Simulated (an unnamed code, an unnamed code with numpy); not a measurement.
# Al3GaAs4 (ordered alloy, x = 0.25, cubic ordering, run in its primitive cell, cell built by hand): Seebeck coefficient, 300 K against p-type doping, fitted and tested on a withheld row

The structure was built from a prototype and need not be the compound's stable phase.

System: Al3GaAs4 (ordered alloy, x = 0.25, cubic ordering, run in its primitive cell, cell built by hand), 1 Ga, 3 Al and 4 As in the cell, space group P-43m. Cell as run: a = 5.674, b = 5.674, c = 5.674 Å, angles 90.0, 90.0, 90.0°, 8 atoms.

Method: DFT r2SCAN, scalar-relativistic, plane waves, PAW; PAW set soft_1 (unnamed code). Settings shared by all rows: cutoff 500 eV. The valence top is 3-fold degenerate, so holes have several branches whose masses depend on direction. Spin–orbit coupling, left out here, would split a branch off, which lowers the hole density of states and the p-type Seebeck coefficient. Semilocal functionals usually give gaps that are too small, and light masses that are too light along with them. Spin–orbit coupling is left out, which can shift and split bands of the heavier elements.

Boltzmann transport in rigid bands with a constant relaxation time, without phonon drag. Mean of the diagonal.

Results; the value marked ? is withheld:

| p-type doping (cm⁻³) | Seebeck coefficient, 300 K (μV/K) |
| --- | --- |
| 1.000e17 | 762.5 |
| 1.000e18 | ? |
| 3.000e18 | 470.0 |
| 1.000e19 | 367.6 |
| 3.000e19 | 276.0 |
| 1.000e20 | 178.4 |
| 3.000e20 | 98.6 |
| 1.000e21 | 65.7 |

Q: Fit the rows given and predict the Seebeck coefficient, 300 K at p-type doping = 1.000e18 cm⁻³.

**Law.** For a non-degenerate semiconductor the Seebeck coefficient moves by (k/e) ln 10 = 198 μV/K for each decade of carriers, a straight line in log10 n. Only rows with |S| over 200 μV/K (a picked bound, near the onset of degeneracy) and past any maximum of |S| are used. In symbols, S = c0 + c1 log10 n, with Seebeck coefficient, 300 K in μV/K.

**Fit.** Least squares on 4 rows: the means are 18.4885 for log10 n and 469.025 for the value; the sums about the means are Sxx = 3.45453 and Sxy = -679.533. So c1 = Sxy/Sxx = -196.708 and c0 = 469.025 − c1 × 18.4885 = 4105.86.

| p-type doping (cm⁻³) | log10 n | computed | fit | computed − fit |
| --- | --- | --- | --- | --- |
| 1.000e17 | 17 | 762.5 | 761.82 | 0.68 |
| 3.000e18 | 18.477 | 470.0 | 471.29 | -1.29 |
| 1.000e19 | 19 | 367.6 | 368.41 | -0.81 |
| 3.000e19 | 19.477 | 276.0 | 274.58 | 1.42 |

The slope is -197 μV/K a decade, 99 % of the non-degenerate 198.

**Prediction.** At p-type doping = 1.000e18 cm⁻³, log10 n = 18, so the law predicts 565.12 μV/K. The computed value is 564.3 μV/K, 0.82 below the prediction (0.1 % of it). The row lies between fitted rows, so this is an interpolation. The miss is smaller than the rms residual of the fit, 1.09.

Measured cost of this study's runs, whether or not they are used above (unnamed code, r2SCAN, Al3GaAs4, 8 atoms, k-mesh 4×4×4, cutoff 500 eV), all on 4 threads of Intel Xeon at 2.50GHz (Skylake/Cascade Lake), shared host:

| run | dense mesh | runs | wall time |
| --- | --- | --- | --- |
| SCF | – | 1 | 10 s |
| cell relaxation | – | 2 | 31 to 34 s each |
| SCF, dense-mesh levels and bands, from a saved state | 8×8×8 | 1 | 39 s |
| SCF and states at listed k-points, from a saved state | – | 1 | 99 s |

Each time is that of one step. Some steps read the files of earlier runs, which need not all be listed here.

[Hosts, paths, dates, database ids (printed as entryN), source tags and the programs' standing remarks are cut or masked in the printed files.]
